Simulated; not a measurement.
## F on Ni(111): change of the work function: cost of one run

Plane-wave DFT, PBE, built-in PAW. The cell holds 17 atoms.

Input file input.yaml:

```yaml
crystal:
  lattice:
    - [4.9780317395, 0.0, 0.0]
    - [2.4890158698, 4.3111019473, 0.0]
    - [0.0, 0.0, 25.2506329451]
  atoms:
    - { symbol: Ni, position: [0.0, 0.0, 0.356426709], spin: 0.7 }
    - { symbol: Ni, position: [0.1666666667, 0.1666666667, 0.4369107487], spin: 0.72 }
    - { symbol: Ni, position: [0.3333333333, 0.3333333333, 0.5171271846], spin: 0.72 }
[... 8 atom lines left out ...]
    - { symbol: Ni, position: [0.5, 0.0, 0.5965382379], spin: 0.7 }
    - { symbol: Ni, position: [0.5, 0.5, 0.356426709], spin: 0.7 }
    - { symbol: Ni, position: [0.6666666667, 0.6666666667, 0.4369107487], spin: 0.72 }
    - { symbol: Ni, position: [0.8333333333, 0.8333333333, 0.5171271846], spin: 0.72 }
    - { symbol: Ni, position: [0.5, 0.5, 0.5965382379], spin: 0.7 }
    - { symbol: F, position: [0.1666666667, 0.1666666667, 0.643573291] }
magnetization:
  spin_polarized: true
kpoints:
  mp_grid: { grid: [6, 6, 1] }
hamiltonian:
  xc: pbe
scf:
  occupations: { method: fermi_dirac, width: 0.1 }
  convergence: { dr2_threshold: 1.0e-08 }
efield:
  axis: 3
  dipole_correction: true
  ramp_position: 0.97
  ramp_width: 0.06
relax:
  f_tol: 0.02
  max_steps: 60
  constraints: [{ sites: [0, 1, 4, 5, 8, 9, 12, 13] }]
output:
  dos: { projected: true, e_range: [-8, 4] }
  write_potential: true
  write_density: true
  volumetric_format: npy
  elf: true
```

On the command line:

```console
$ dft run input.yaml --threads 4 --pin off --max-ram 6144MiB --backend cpu --events-out ev --progress --plain --runs-dir out
```

The cutoff in use is 420 eV. For reference, a run of the same kind (5 atoms, 19 k-points, 50 bands, 2,539 plane waves and two spins; 68 SCF cycles) took 14 s and 0.64 GiB on the same hardware.

Q: Estimate wall time and peak memory on 4 threads of AMD EPYC 9R45, shared host.

A cutoff of 420 eV is a sphere of radius 10.5 Å⁻¹, so a cell of 542 Å³ holds about V·G³/6π² = 10,590 plane waves. Symmetry cuts the 6×6×1 mesh from 36 to 7 points. The run has 7 k-points, 184 bands, 10,567 plane waves and two spins. Taking the work of a cycle as k-points × spins × bands × plane waves, that is 5.6 times the reference, or 79 s at the reference's 68 cycles. The run needed 77 SCF cycles over 5 ionic steps, which makes it about 89 s. One copy of the wavefunctions takes 0.41 GiB at 16 bytes a coefficient, against 0.072 GiB in the reference; grids, projectors and work arrays come on top. Measured: about 95 s, with a peak of 3 GiB. The estimate holds within 25 %.

[Logs are printed without paths, hosts, clocks, repeated set-up lines and the standing remarks that a program may print on its own settings, such as how far it seeks lower states.]

[Hosts, paths, dates, database ids (printed as entryN), source tags and the programs' standing remarks are cut or masked in the printed files.]

[Maps of the electrostatic potential energy from the program leave out the sawtooth potential of an applied field or a dipole correction, so their vacuum need not be flat; planar profiles and work functions include it.]
